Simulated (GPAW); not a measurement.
## 1T-TiTe2 monolayer: dipole along the normal against field, fitted and tested on a withheld row

System: 1T-TiTe2 monolayer, 2 Te and 1 Ti in the cell. Cell as run: a = 3.737, b = 3.737, c = 21.503 Å, angles 90.0, 90.0, 120.0°, 3 atoms. From the study “1T-TiTe2 monolayer in an electric field”.

Method: GPAW, PAW setups; layer in a repeated cell with vacuum, relaxation of atoms and in-plane cell; induced dipole against applied field (GPAW 26.7.0). Settings shared by all rows: cutoff 400 eV. The runs had no spin polarisation, so a magnetic state, which thin layers of d-metal atoms can have, wasn't tested. The layer's cell and atoms come from the relaxation; spin-orbit coupling and temperature are left out.

Computed values, one withheld:

```tsv
field (V/Å)	dipole along the normal (e·Å)
-0.2	-0.0823
-0.1	-0.0411
-0.05	-0.0206
0	-0.0012
0.05	0.0206
0.1	0.0411
0.2	0.0823
0.3	?
```

**Question.** What dipole along the normal should the row at field = 0.3 V/Å hold? Fit a suitable law to the other rows.

**Law.** In a weak field the induced dipole is proportional to the field, so the points should lie on a straight line whose intercept is the permanent dipole. In symbols, p = c0 + c1 F, with dipole along the normal in e·Å.

**Fit.** Least squares on 7 rows: the means are -3.9651e-18 for F and -1.7143e-4 for the value; the sums about the means are Sxx = 0.105 and Sxy = 0.0432. So c1 = Sxy/Sxx = 0.411429 and c0 = -1.7143e-4 − c1 × (-3.9651e-18) = -1.7143e-4.

```tsv
field (V/Å)	computed	fit	computed − fit
-0.2	-0.0823	-0.08246	0.00016
-0.1	-0.0411	-0.04131	0.00021
-0.05	-0.0206	-0.02074	0.00014
0	-0.0012	-0.00017	-0.00103
0.05	0.0206	0.02040	0.00020
0.1	0.0411	0.04097	0.00013
0.2	0.0823	0.08211	0.00019
```

The slope, 0.411 e Å²/V, is the response of the cell; times 14.40 eV Å it is a polarisability volume α of 5.92 Å³. Over the cell's area of 12.09 Å², 4πα/A = 6.16 Å, which in a slab model is d (1 − 1/ε).

**Prediction.** At field = 0.3 V/Å the law predicts 0.12326 e·Å. The computed value is 0.1234 e·Å, 0.00014 above the prediction (0.1 % of it). The row lies beyond the fitted rows, so this is an extrapolation. The miss is smaller than the rms residual of the fit, 0.00042.

Measured cost of this study's runs, whether or not they are used above (GPAW, whole script, PBE, TiTe2, 3 atoms, k-mesh 9×9, cutoff 400 eV): 8 runs, 20 to 72 s each, on 1 thread of Intel Xeon Platinum 8488C (Sapphire Rapids), shared host.

[Logs are printed without paths, hosts, clocks, repeated set-up lines and the standing remarks that a program may print on its own settings, such as how far it seeks lower states.]

[Hosts, paths, dates, database ids (printed as entryN), source tags and the programs' standing remarks are cut or masked in the printed files.]
